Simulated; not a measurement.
Entries from a set of simulations; values are calculated unless marked as measured.

### 1T-PtSeTe monolayer in a perpendicular field

The cell holds 3 atoms: 1 Te, 1 Pt and 1 Se. Its edges and angles: a = 3.846 Å, b = 3.846 Å, c = 20.732 Å, α = 90.0°, β = 90.0°, γ = 120.0°. Vacuum lies along c.

```yaml
method: plane-wave DFT, PBE-D3(BJ), built-in PAW (set soft_1); PAW set soft_1 (and 1 further level or step)
program: unnamed code
settings_of_one_run: cutoff 420 eV, 12×12×1 k-mesh, smearing width 0.02585 eV, 1 layers, stack 1T-PtSeTe monolayer, PAW set soft 1
cost: 4 runs, 2.1 min in all on 2 threads of Arm Neoverse V2, shared host (the runs of this entry)
notes: The program’s warnings: xc potential rough in thin density. Semilocal functionals give gaps that are too small, and excitons are not included. Spin-orbit coupling is left out, which matters for the bands of elements this heavy.
gap_without_field: 0.957 eV
ionisation_energy_upper_face: 5.55 eV
electron_affinity_upper_face: 4.60 eV
step_between_the_vacuum_levels: 0.797 eV
equivalent_conductor_thickness_atoms_held: 5.26 Å
```

The induced dipole equals that of a perfect conductor 5.26 Å thick, while the outer atoms lie 2.73 Å apart; an out-of-plane ε follows only once a thickness t is chosen, by 1 − 1/ε = 5.26 Å / t. The two faces differ: the vacuum level above lies 0.80 eV higher than the one below.

[Logs are printed without paths, hosts, clocks, repeated set-up lines and the standing remarks that a program may print on its own settings, such as how far it seeks lower states.]

[Hosts, paths, dates, database ids (printed as entryN), source tags and the programs' standing remarks are cut or masked in the printed files.]

[Maps of the electrostatic potential energy from the program leave out the sawtooth potential of an applied field or a dipole correction, so their vacuum need not be flat; planar profiles and work functions include it.]
